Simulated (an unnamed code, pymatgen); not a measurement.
# Indexing a powder pattern

Radiation: neutrons of λ = 1 Å. One phase. It contains Re and Cu.

Calculated pattern (pymatgen): kinematic powder neutron diffraction, constant wavelength, bound coherent scattering lengths of natural elements, Lorentz factor 1/(sin² θ cos θ), nuclear scattering alone, no thermal factor. Listed are all lines between 0° and 80°, the first 23.

| 2θ (°) | I |
| --- | --- |
| 12.921 | 0.8 |
| 24.956 | 21.5 |
| 26.011 | 25.9 |
| 28.199 | 100.0 |
| 36.356 | 21.2 |
| 39.457 | 0.1 |
| 43.954 | 29.5 |
| 46.006 | 0.4 |
| 47.255 | 39.1 |
| 51.205 | 5.8 |
| 51.785 | 44.6 |
| 53.043 | 32.3 |
| 53.498 | 7.1 |
| 58.315 | 9.4 |
| 59.902 | 9.1 |
| 60.528 | 0.3 |
| 66.507 | 22.9 |
| 69.731 | 7.3 |
| 71.270 | 41.7 |
| 71.654 | 27.6 |
| 74.122 | 19.9 |
| 75.810 | 13.1 |
| 77.210 | 6.4 |

Q: What are the crystal system, the lattice parameters and the possible space groups?

The lines index on hexagonal axes, where 1/d² = 4(h² + hk + k²)/(3a²) + l²/c². Least squares over the listed lines gives 4/(3a²) = 0.186734 and 1/c² = 0.050644 Å⁻².

```
2θ (°)  1/d² obs  hkl  1/d² calc
12.921   0.05064  001    0.05064
24.956   0.18674  100    0.18673
26.011   0.20258  002    0.20257
28.199   0.23738  101    0.23738
36.356   0.38930  102    0.38931
39.457   0.45580  003    0.45579
43.954   0.56021  110    0.56020
46.006   0.61083  111    0.61084
47.255   0.64253  103    0.64253
51.205   0.74693  200    0.74693
51.785   0.76277  112    0.76278
53.043   0.79757  201    0.79758
53.498   0.81030  004    0.81030
58.315   0.94950  202    0.94951
59.902   0.99704  104    0.99703
60.528   1.01600  113    1.01599
66.507   1.20273  203    1.20273
69.731   1.30714  210    1.30714
71.270   1.35778  211    1.35778
71.654   1.37049  114    1.37050
74.122   1.45282  105    1.45283
75.810   1.50972  212    1.50971
77.210   1.55724  204    1.55723
```

Cell: a = 2.6721 Å, c = 4.4436 Å; volume 27.5 Å³.

In the true structure no condition holds for general hkl: the lattice is primitive. The space group sets no further condition on zones or rows. Absences alone leave P3, P-3, P312, P321, P3m1, P31m, P-31m, P-3m1, P6, P-6, P6/m, P622, P6mm, P-6m2, P-62m and P6/mmm; intensities must choose among them.

The lines alone don't give the cell's content. In the model, 1 formula unit of CuRe fills the cell, 13.7 Å³ a site, density 15.09 g/cm³.

Structure used (CuRe, P-6m2 (no. 187)):

```csv
site,atom,x,y,z
1b,Re,0,0,1/2
1e,Cu,2/3,1/3,0
```

A made-up structure: cell and coordinates come from a PBE relaxation of a made-up starting structure.

Run times and hardware (CuRe), all on 4 threads of Arm Neoverse V2, shared host:

| program | run | level | atoms | k-mesh | cutoff | wall time |
| --- | --- | --- | --- | --- | --- | --- |
| pymatgen | neutron powder pattern | – | – | – | – | 1.2 s |
| unnamed code | cell relaxation | PBE, spin-polarised | 2 | 11×11×6 | 420 eV | 14 s |

[Logs are printed without paths, hosts, clocks, repeated set-up lines and the standing remarks that a program may print on its own settings, such as how far it seeks lower states.]

[A formula made up here can match a known compound.]
